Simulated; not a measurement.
# Simulated STM of honeycomb BP on Zr(0001), part 2 of 3

What would an STM show on honeycomb BP on Zr(0001) at several biases?

Plane-wave DFT, PBE-D3(BJ), built-in PAW (the session's first sound run).

So far, work function, upper face (eV): step 2 (relaxing the slab) 5.29.

## (3) Band densities for the images

This step: plane-wave DFT, PBE-D3(BJ), built-in PAW; Tersoff-Hamann images.

In the Tersoff-Hamann model the current follows the density of the states between the Fermi level and the bias, at the tip's place. That density is a faint tail, so the mesh is dense, empty bands are added and converged tightly, and narrow windows give the spectrum.

Input file input.yaml:

```yaml
crystal:
  lattice:
    - [3.21, 0.0, 0.0]
    - [-1.605, 2.7799415461, 0.0]
    - [0.0, 0.0, 27.718085]
  atoms:
    - { symbol: Zr, position: [0.3333333333, 0.6666666667, 0.3066589918] }
    - { symbol: Zr, position: [0.0, 0.0, 0.3994754688] }
    - { symbol: Zr, position: [0.3333333333, 0.6666666667, 0.4910713563] }
    - { symbol: Zr, position: [0.0, 0.0, 0.5870380079] }
    - { symbol: P, position: [0.0, 0.0, 0.6792162374] }
    - { symbol: B, position: [0.6666666667, 0.3333333333, 0.6538939454] }
kpoints:
  mp_grid: { grid: [24, 24, 1] }
hamiltonian:
  xc: pbe
  dispersion: d3bj
scf:
  occupations: { method: fermi_dirac, width: 0.05 }
  convergence: { dr2_threshold: 1.0e-09 }
  n_extra_bands: 15
efield:
  axis: 3
  dipole_correction: true
  ramp_position: 0.97
  ramp_width: 0.06
output:
  band_densities:
    - { e_range: [-0.2, 0] }
    - { e_range: [-0.7, 0] }
    - { e_range: [-1.5, 0] }
    - { e_range: [0, 0.2] }
    - { e_range: [0, 0.7] }
    - { e_range: [0, 1.5] }
    - { e_range: [-2.0, -1.8] }
    - { e_range: [-1.8, -1.6] }
    - { e_range: [-1.6, -1.4] }
    - { e_range: [-1.4, -1.2] }
    - { e_range: [-1.2, -1.0] }
    - { e_range: [-1.0, -0.8] }
    - { e_range: [-0.8, -0.6] }
    - { e_range: [-0.6, -0.4] }
    - { e_range: [-0.4, -0.2] }
    - { e_range: [0.2, 0.4] }
    - { e_range: [0.4, 0.6] }
    - { e_range: [0.6, 0.8] }
    - { e_range: [0.8, 1.0] }
    - { e_range: [1.0, 1.2] }
    - { e_range: [1.2, 1.4] }
    - { e_range: [1.4, 1.6] }
    - { e_range: [1.6, 1.8] }
    - { e_range: [1.8, 2.0] }
  band_residual_tolerance: 0.0001
  dos: { projected: true, e_range: [-5, 4] }
  write_potential: true
  write_density: true
  volumetric_format: npy
```

The run is started by

```sh
> dft run input.yaml --threads 2 --pin off --max-ram 3072MiB --backend cpu --events-out ev --progress --plain --runs-dir out
```

Numbers of over 12 decimals in the logs are rounded to 6 here.

What it wrote:

```text
[...]
Crystal: 6 atoms, lattice volume = 247.345 Å³
Basis set: ecut = 420 eV, 4929 PW (Γ)
Bands: 43, of which v1, the nominal top of the filled ones, is band 28 counted from 1 (27 counted from 0)
Symmetry: 6 space group operations
[...]
k-points: 61 of 576 (time reversal used)
[...]
SCF iter   1: F=—  HF=-17648.968042 eV  |F-HF|=—  |Δ(HF+E_count)|=         —  Δρ=6.63e-3  dr2=2.15e0  ethr=1.77e-3  p=-0.083 e·Å  D=-6.08e-2 V/Å  ΔV_dip=1.69 eV  dr2_dipole=2.46e-3  V_vac-E_F(+/−)=5.90/4.21 eV  ⟨swp⟩=7.2  Hψ=12424  notcnv=0  defer=83
[...]
SCF iter  10: F=-17648.910836 eV  HF=-17648.910836 eV  |F-HF|=8.62e-10  |Δ(HF+E_count)|=  9.64e-10  Δρ=2.30e-7  dr2=9.47e-10  ethr=1.79e-12  p=-0.055 e·Å  D=-4.02e-2 V/Å  ΔV_dip=1.11 eV  dr2_dipole=1.84e-10  V_vac-E_F(+/−)=5.33/4.22 eV  ⟨swp⟩=14.8  Hψ=11137  notcnv=0
SCF 1 converged in 10 iterations: F = -17648.910836 eV  dr2 = 9.47e-10
[...]
WARN: The output density's exchange-correlation potential varies sharply where the density is thin. Do not read a vacuum level from v_tot or v_xc, or from such a field of the output density. On a cell that repeats whose density bears no net charge and no dipole along the vacuum's axis use v_es (v_loc + v_h of the components); under efield.dipole_correction with no amplitude use v_es + v_field, which holds any externa [...]
SCF converged after 10 iterations
Free energy (F): -17648.910836 eV
[...]
Internal energy: -17648.855815 eV  (E = F + TS)
E sigma→0 (E₀):  -17648.883325 eV
Entropy (-TS):   -0.055020 eV (-9.170 meV/atom)
Fermi energy:    3.563518 eV
Dipole field:    D = -0.040175 V/Å  (p = -0.054916 e·Å, saw-weighted, corrected)
Work function:   Φ+ = 5.3291 eV   Φ− = 4.2155 eV
[...]
--- Band table (eV; the first three rows and the last of 61) ---
  k-point 0: bands = [... 24 lower, 3.5135, 3.5761, 4.3387, 4.4226, 4.4550, 4.4550, 4.5203, 4.5203, ... 11 higher]
  k-point 1: bands = [... 24 lower, 3.5038, 3.5892, 4.2815, 4.2951, 4.4594, 4.4953, 4.5084, 4.5598, ... 11 higher]
  k-point 2: bands = [... 24 lower, 3.4409, 3.5902, 4.0474, 4.1268, 4.3648, 4.4769, 4.6127, 4.6751, ... 11 higher]
  k-point 60: bands = [... 24 lower, 2.3746, 2.5798, 2.8538, 3.4544, 3.6683, 3.7207, 3.7762, 3.8849, ... 11 higher]
--- Band densities, each state counted as filled ---
  window                                       electrons  max residual (eV)  cut levels
  e_range: [-0.2, 0]                            1.197917             7.9e-6           0
  e_range: [-0.7, 0]                            4.500000             7.9e-6           0
  e_range: [-1.5, 0]                            8.708333             7.9e-6           0
  e_range: [0, 0.2]                             1.246528             5.0e-5           0
  e_range: [0, 0.7]                             4.166667             5.0e-5           0
  e_range: [0, 1.5]                             9.732639             5.0e-5           0
  e_range: [-2, -1.8]                           1.163194             4.9e-6           0
  e_range: [-1.8, -1.6]                         1.368056             4.7e-6           0
  e_range: [-1.6, -1.4]                         1.072917             4.6e-6           0
  e_range: [-1.4, -1.2]                         0.805556             4.5e-6           0
  e_range: [-1.2, -1]                           1.184028             4.4e-6           0
  e_range: [-1, -0.8]                           1.399306             4.1e-6           0
  e_range: [-0.8, -0.6]                         0.652778             3.8e-6           0
  e_range: [-0.6, -0.4]                         1.375000             4.0e-6           0
  e_range: [-0.4, -0.2]                         1.572917             4.7e-6           0
  e_range: [0.2, 0.4]                           1.243056             5.0e-5           0
  e_range: [0.4, 0.6]                           1.197917             4.9e-5           0
  e_range: [0.6, 0.8]                           1.149306             3.4e-5           0
  e_range: [0.8, 1]                             1.628472             3.2e-5           0
  e_range: [1, 1.2]                             1.666667             3.5e-5           0
  e_range: [1.2, 1.4]                           1.361111             3.2e-5           0
  e_range: [1.4, 1.6]                           0.788194             2.8e-5           0
  e_range: [1.6, 1.8]                           0.729167             2.7e-5           0
  e_range: [1.8, 2]                             1.100694             3.0e-5           0
```

Run time: 80 s. Hardware: 2 threads of Arm Neoverse N1, shared host; peak memory 0.95 GiB; 2.6 min of CPU time.

Reading the cycles: dr2 is the Hartree energy of the density residual (eV), the measure of convergence; HF is the Harris–Foulkes estimate of the energy, which meets the free energy F at convergence.

Numbers from this step:

| Item | Value |
| --- | --- |
| energy at zero smearing | -17648.8833 eV |
| work function, upper face | 5.329 eV |
| work function, lower face | 4.215 eV |
| dipole along the normal | -0.05492 e·Å |
| decay constant at -0.2 V | 1.356 Å⁻¹ |
| decay constant at -0.7 V | 1.405 Å⁻¹ |
| decay constant at -1.5 V | 1.453 Å⁻¹ |
| decay constant at +0.2 V | 1.323 Å⁻¹ |
| decay constant at +0.7 V | 1.266 Å⁻¹ |
| decay constant at +1.5 V | 1.177 Å⁻¹ |
| step between the vacuum levels | 1.114 eV |

Tip height over the top atom over a1 and a2. Constant current at the density 5.252e-05 e/Å^3, sample bias +0.7 V.

Ten even steps from '0' (2.69 Å) to '9' (3.21 Å):
```
999987765433334567789999
999887654433344567889999
998876654333345667889999
888766543333345667888999
877665433333345667788888
776654332223345667778887
665543322223345566777777
554433222223344556666666
444333222233344455555555
433333222333334444444444
333333333333333333333333
333333333333332222222223
334444444433322111111223
444555554443221100011223
455666655443211000011234
566666665543210000012345
677777766543210000123456
778887776543210001234567
888888776543211112345677
899988876543211123456788
999998876543222234567889
999998876543222345678899
999998776543333456778999
999988765443334456788999
```
Columns: a1 from 0 to 0.958; rows upwards: a2 from 0 to 0.958.

Tip height over the top atom over a1 and a2. Constant current at the density 1.177e-06 e/Å^3, sample bias +0.7 V.

Ten even steps from '0' (4.44 Å) to '9' (4.58 Å):
```
999877654322223456778999
998876543322233456788999
988765433222233456788999
877654432222234456778888
776544322222234456777887
665443222222234456667776
554332221122233455566665
443322211122233444555554
333222211222233334444443
222222222222222333333333
222222222222222222222222
222222222222221111111112
223333333322211100001112
233344433322110000000112
344444444332110000001123
455555554332100000001233
566666654432100000012344
677777655432100000123455
778877665432100001234566
888887765432110112345677
999988765432111123456788
999988765432111234567889
999987654332222334567899
999987654322222345678999
```
Columns: a1 from 0 to 0.958; rows upwards: a2 from 0 to 0.958.

Tip height over the top atom over a1 and a2. Constant current at the density 8.246e-05 e/Å^3, sample bias -0.7 V.

Values in Å, 12 rows by 16 columns, each cell a mean:
```
3.21 3.19 3.16 3.11 3.04 2.98 2.90 2.86 2.87 2.92 3.00 3.06 3.13 3.17 3.20 3.21
3.17 3.15 3.10 3.05 2.98 2.92 2.87 2.86 2.90 2.96 3.03 3.08 3.14 3.16 3.18 3.19
3.11 3.07 3.02 2.97 2.91 2.87 2.84 2.86 2.91 2.96 3.03 3.07 3.11 3.13 3.13 3.13
3.01 2.98 2.93 2.89 2.85 2.83 2.84 2.86 2.91 2.95 2.99 3.02 3.05 3.06 3.05 3.04
2.91 2.89 2.87 2.85 2.84 2.84 2.85 2.86 2.88 2.90 2.93 2.94 2.95 2.95 2.95 2.93
2.85 2.86 2.87 2.88 2.88 2.88 2.87 2.86 2.85 2.84 2.83 2.83 2.83 2.83 2.83 2.84
2.88 2.92 2.95 2.96 2.95 2.94 2.90 2.87 2.81 2.76 2.71 2.69 2.70 2.73 2.78 2.83
2.98 3.01 3.04 3.04 3.02 2.99 2.93 2.87 2.78 2.70 2.62 2.61 2.67 2.75 2.85 2.91
3.08 3.10 3.11 3.10 3.07 3.03 2.96 2.88 2.77 2.68 2.63 2.67 2.78 2.87 2.97 3.02
3.15 3.17 3.16 3.14 3.10 3.05 2.96 2.88 2.78 2.72 2.73 2.80 2.91 2.99 3.07 3.12
3.20 3.20 3.19 3.16 3.10 3.05 2.95 2.88 2.80 2.79 2.85 2.92 3.02 3.08 3.15 3.18
3.22 3.21 3.19 3.15 3.08 3.02 2.93 2.87 2.84 2.86 2.94 3.01 3.09 3.14 3.19 3.21
```
Columns: a1 from 0 to 0.958; rows upwards: a2 from 0 to 0.958.

Tip height over the top atom over a1 and a2. Constant current at the density 1.643e-06 e/Å^3, sample bias -1.5 V.

Ten even steps from '0' (4.37 Å) to '9' (4.62 Å):
```
999887654433334456788999
998876654333334566788999
988776544333344567788999
887765443333344567788888
776654433333344566778888
766544333233344566777777
655443332233344556666666
544433322233344455555555
443333222233334444444444
333333333333333333333333
333333333333332222222222
233333333333222221112222
333444444333221111111122
344444444432211000001122
445555554432210000001223
556666655432210000012234
666776665432110000112345
777777765432110001123456
788887765432110011234567
888888765432211122345678
999988765432211223456788
999988765432222234567889
999988765432222345678899
999987765433233456778999
```
Columns: a1 from 0 to 0.958; rows upwards: a2 from 0 to 0.958.

Density over a1 and a2. Constant height 4.5 Å over the top atom, sample bias -0.7 V.

Ten even steps from '_' (0.90 × 1e-6 e/Å³) to '@' (1.66 × 1e-6 e/Å³):
```
@@@@@@%%##**++==----::::::::----==++**##%%@@@@@@
@@@@%%##****++==--::::::::::--==++****##%%@@@@@@
%%%%####**++==----::::::::----==++**####%%%%@@@@
%%##****++==----::::::::::----==++****##%%%%%%%%
##****++====--::::::::::::--====++****##########
**++++==------::::::::::------==++++************
++====----::::::::::::::::----====++++++++++++++
==------::::::::::::::::::------================
----::::::::::::::::::::::::--------------------
::::::::::::::::::::::::::::::::::::::::::::::::
::::::::::::::::::::::::::::::::::........::::::
::::::::::::--::::::::::::......................
::::::------------::::::......____________......
::--------==--------::::....______________....::
----============----::::..________________..::::
====++++++++++====--::::..______________..::::--
++++********++++==--::....____________....::--==
******##******++==--::....__________....::--==++
############**++==--::....________....::--==++**
%%%%%%%%%%##**++==--::....______....::--==++**##
%%@@@@%%%%##**++==--::::........::::--==++**##%%
@@@@@@@@%%##**++==--::::......::::--==++**##%%@@
@@@@@@@@%%##**++==--::::....::::--==++**##%%@@@@
@@@@@@%%%%##**++==--::::::::::--==++**##%%%%@@@@
```
Columns: a1 from 0 to 0.958; rows upwards: a2 from 0 to 0.958.

Table of local density of states 4 A over the top atom by energy, zero at the Fermi level; values in e/(Å³ eV):

```csv
energy (eV),mean over the cell,over P (atom 5),over B (atom 6)
-1.90,3.3e-6,3.9e-6,2.8e-6
-1.70,4.8e-6,6.1e-6,3.8e-6
-1.50,3.8e-6,7.3e-6,1.6e-6
-1.30,1.8e-6,3.6e-6,7.3e-7
-1.10,2.8e-6,5.5e-6,1.4e-6
-0.90,3.1e-6,4.9e-6,2.0e-6
-0.70,1.7e-6,2.4e-6,1.4e-6
-0.50,6.4e-6,1.0e-5,4.3e-6
-0.30,9.0e-6,1.3e-5,5.7e-6
-0.10,8.4e-6,1.3e-5,5.5e-6
0.10,5.7e-6,8.5e-6,4.0e-6
0.30,3.1e-6,4.6e-6,2.1e-6
0.50,7.7e-6,9.9e-6,6.4e-6
0.70,9.4e-6,1.1e-5,8.4e-6
0.90,6.8e-6,7.9e-6,5.5e-6
1.10,1.4e-5,1.6e-5,1.2e-5
1.30,1.4e-5,1.6e-5,1.4e-5
1.50,2.7e-6,2.9e-6,2.5e-6
1.70,2.4e-6,2.6e-6,2.2e-6
1.90,9.6e-6,1.1e-5,9.0e-6
```

States from -0.7 to 0 eV. The planar mean of the window's density by height over the top atom:

```csv
height over the top atom (Å),planar mean of the window's density (e/Å³)
1.50,0.00526
1.75,0.00270
2.00,0.00135
2.25,6.7e-4
2.50,3.4e-4
2.75,1.7e-4
3.00,8.2e-5
3.25,4.1e-5
3.50,2.0e-5
3.75,1.0e-5
4.00,4.9e-6
4.25,2.4e-6
4.50,1.2e-6
4.75,6.0e-7
5.00,3.0e-7
5.25,1.5e-7
5.50,7.5e-8
5.75,3.8e-8
6.00,1.9e-8
6.25,9.7e-9
6.50,4.9e-9
6.75,2.6e-9
7.00,1.4e-9
```

Projected DOS per atom over height of the atomic layer and energy from the Fermi level. Layers: Zr Zr Zr Zr B P from below.

Ten even steps from '0' (0.03 states/eV) to '9' (2.18 states/eV), each cell a mean:
```
333310
642411
532400
533400
744400
454300
676500
788601
955300
945501
858612
554300
655412
345613
566411
465222
233233
011122
111122
000122
000011
000011
```
Columns: height of the atomic layer (Å) from 8.5 to 18.8 (not evenly spaced); rows upwards: energy from the Fermi level (eV) from -4.97 to 3.92.

Band density in the ca plane at fractional y = 0.000, with atoms of Zr and P within 0.2 Å of it.

Values in units of 1e-2 Å⁻³, 5 rows by 16 columns, each cell a mean:
```
0.8 1.4 1.2 0.8 1.0 0.8 1.8 2.6 1.1 0.6 2.2 0.3 0.0 0.0 0.0 0.0
0.6 0.6 0.7 0.6 1.2 0.7 0.9 1.6 0.5 0.4 0.6 0.1 0.0 0.0 0.0 0.0
0.5 0.5 0.5 0.5 1.4 0.7 0.9 1.5 0.7 0.2 0.2 0.0 0.0 0.0 0.0 0.0
0.6 0.8 0.8 0.6 1.1 0.7 1.0 1.8 0.5 0.5 1.0 0.2 0.0 0.0 0.0 0.0
0.8 1.6 1.4 0.9 1.0 0.9 2.1 2.9 1.4 0.7 2.6 0.4 0.0 0.0 0.0 0.0
```
Columns run along c (16.0 Å, from fractional 0.33 to 0.91 of the cell), rows up along a (3.2 Å). Atoms in or near the plane, at fractional coordinates: Zr at (0.40, 0.00), Zr at (0.59, 0.00), P at (0.68, 0.00).

Band density in the ca plane at fractional y = 0.000, with atoms of Zr and P within 0.2 Å of it.

Values in units of 1e-2 Å⁻³, 5 rows by 16 columns, each cell a mean:
```
7.2 6.1 5.6 6.9 3.7 6.8 6.9 3.1 2.6 6.4 0.6 0.0 0.0 0.0 0.0 0.0
3.5 3.0 3.5 5.9 2.7 4.1 4.3 1.4 1.3 1.6 0.2 0.0 0.0 0.0 0.0 0.0
2.5 2.2 2.9 6.4 2.5 3.7 4.1 1.4 0.7 0.5 0.1 0.0 0.0 0.0 0.0 0.0
4.6 3.8 4.1 6.1 3.0 4.7 4.8 1.6 1.8 2.7 0.3 0.0 0.0 0.0 0.0 0.0
7.8 6.5 6.0 7.1 3.9 7.3 7.9 3.9 2.7 7.8 0.7 0.0 0.0 0.0 0.0 0.0
```
Columns run along c (16.0 Å, from fractional 0.38 to 0.96 of the cell), rows up along a (3.2 Å). Atoms in or near the plane, at fractional coordinates: Zr at (0.40, 0.00), Zr at (0.59, 0.00), P at (0.68, 0.00).

Band density in the ca plane at fractional y = 0.000, with atoms of Zr and P within 0.2 Å of it.

Values in Å⁻³, 5 rows by 16 columns, each cell a mean:
```
0.08 0.14 0.15 0.08 0.10 0.07 0.10 0.15 0.08 0.05 0.14 0.02 0.00 0.00 0.00 0.00
0.07 0.08 0.08 0.06 0.09 0.06 0.06 0.09 0.03 0.03 0.04 0.01 0.00 0.00 0.00 0.00
0.07 0.07 0.06 0.05 0.10 0.05 0.06 0.07 0.03 0.02 0.01 0.00 0.00 0.00 0.00 0.00
0.07 0.10 0.09 0.06 0.09 0.06 0.07 0.11 0.04 0.04 0.06 0.01 0.00 0.00 0.00 0.00
0.08 0.16 0.15 0.09 0.10 0.08 0.12 0.16 0.10 0.06 0.17 0.02 0.00 0.00 0.00 0.00
```
Columns run along c (16.0 Å, from fractional 0.33 to 0.91 of the cell), rows up along a (3.2 Å). Atoms in or near the plane, at fractional coordinates: Zr at (0.40, 0.00), Zr at (0.59, 0.00), P at (0.68, 0.00).

By hand: a state at energy E under a flat barrier decays with κ = 0.512 √(barrier in eV) Å⁻¹. For the window at +0.2 V the mean barrier is 5.33 − (+0.10) = 5.23 eV, so κ = 1.17 Å⁻¹ for states at the zone centre; the fit gives 1.32 Å⁻¹. It is larger, as for states with momentum along the surface, which decay faster.

Over the biases and setpoints the corrugation runs from 0.093 to 0.77 Å.

## (4) Varying the input

A run with a changed input: it repeats the earlier run that gave the images with kpoints.mp_grid.grid from [24, 24, 1] to [6, 6, 1]; its output block differs too.

input.yaml, the sections that differ from step 3:

```yaml
kpoints:
  mp_grid: { grid: [6, 6, 1] }
output:
  band_densities: [{ e_range: [-0.7, 0] }, { e_range: [0, 0.7] }]
  write_potential: true
  write_density: true
  volumetric_format: npy
# crystal, hamiltonian, scf, efield: as in step 3
```

What it wrote:

```text
[...]
Crystal: 6 atoms, lattice volume = 247.345 Å³
Basis set: ecut = 420 eV, 4929 PW (Γ)
Bands: 43, of which v1, the nominal top of the filled ones, is band 28 counted from 1 (27 counted from 0)
Symmetry: 6 space group operations
[...]
k-points: 7 of 36 (time reversal used)
[...]
SCF iter   1: F=—  HF=-17648.955040 eV  |F-HF|=—  |Δ(HF+E_count)|=         —  Δρ=7.26e-3  dr2=2.89e0  ethr=1.77e-3  p=-0.083 e·Å  D=-6.08e-2 V/Å  ΔV_dip=1.69 eV  dr2_dipole=5.51e-3  V_vac-E_F(+/−)=5.86/4.17 eV  ⟨swp⟩=7.1  Hψ=1403  notcnv=0  defer=9
[...]
SCF iter  11: F=-17648.887429 eV  HF=-17648.887429 eV  |F-HF|=2.36e-10  |Δ(HF+E_count)|=   1.32e-9  Δρ=1.82e-7  dr2=4.32e-10  ethr=1.79e-12  p=-0.054 e·Å  D=-3.93e-2 V/Å  ΔV_dip=1.09 eV  dr2_dipole=1.18e-10  V_vac-E_F(+/−)=5.29/4.20 eV  ⟨swp⟩=11.7  Hψ=1032  notcnv=0
SCF 1 converged in 11 iterations: F = -17648.887429 eV  dr2 = 4.32e-10
[...]
SCF converged after 11 iterations
Free energy (F): -17648.887429 eV
[...]
Internal energy: -17648.813788 eV  (E = F + TS)
E sigma→0 (E₀):  -17648.850608 eV
Entropy (-TS):   -0.073641 eV (-12.273 meV/atom)
Fermi energy:    3.597187 eV
Dipole field:    D = -0.039294 V/Å  (p = -0.053712 e·Å, saw-weighted, corrected)
Work function:   Φ+ = 5.2939 eV   Φ− = 4.2047 eV
[...]
--- Band table (eV; the first three rows and the last of 7) ---
  k-point 0: bands = [... 24 lower, 3.4930, 3.5784, 4.3328, 4.4242, 4.4307, 4.4307, 4.5094, 4.5094, ... 11 higher]
  k-point 1: bands = [... 24 lower, 3.0793, 3.3285, 3.5829, 3.6635, 3.9033, 4.2839, 4.5891, 4.8197, ... 11 higher]
  k-point 2: bands = [... 24 lower, 2.2751, 2.5774, 3.0417, 3.5812, 3.6803, 4.2260, 4.4243, 4.6560, ... 11 higher]
  k-point 6: bands = [... 24 lower, 2.3666, 2.5770, 2.8498, 3.4548, 3.6366, 3.6783, 3.7761, 3.8666, ... 11 higher]
--- Band densities, each state counted as filled ---
  window                                       electrons  max residual (eV)  cut levels
  e_range: [-0.7, 0]                            4.388889             4.8e-6           0
  e_range: [0, 0.7]                             4.944444             4.6e-5           0
```

Run time: 8.5 s. Hardware: 2 threads; peak memory 0.47 GiB.

```csv
quantity,this run,earlier run,difference
"work function, upper face (eV)",5.294,5.329,-0.035
"work function, lower face (eV)",4.205,4.215,-0.011
dipole along the normal (e·Å),-0.05371,-0.05492,0.0012
decay constant at -0.7 V (Å⁻¹),1.398,1.405,-0.0075
"corrugation at -0.7 V, setpoint from 3 Å (Å)",0.6188,0.6239,-0.0051
decay constant at +0.7 V (Å⁻¹),1.229,1.266,-0.037
"corrugation at +0.7 V, setpoint from 3 Å (Å)",0.4556,0.5155,-0.060
```

What moves beyond 0.01 in its unit (for the dipole 0.5 % and 5e-5 e·Å, for corrugations under 0.1 Å a tenth of their size): corrugation at +0.7 V, setpoint from 3 Å (-0.0599 Å), dipole along the normal (+0.0012 e·Å), decay constant at +0.7 V (-0.0366 Å⁻¹), work function, upper face (-0.0351 eV) and work function, lower face (-0.0107 eV).

The change shows in the results, which are not taken further.

(Continued in part 3 of 3.)

[Logs are printed without paths, hosts, clocks, repeated set-up lines and the standing remarks that a program may print on its own settings, such as how far it seeks lower states.]

[Hosts, paths, dates, database ids (printed as entryN), source tags and the programs' standing remarks are cut or masked in the printed files.]
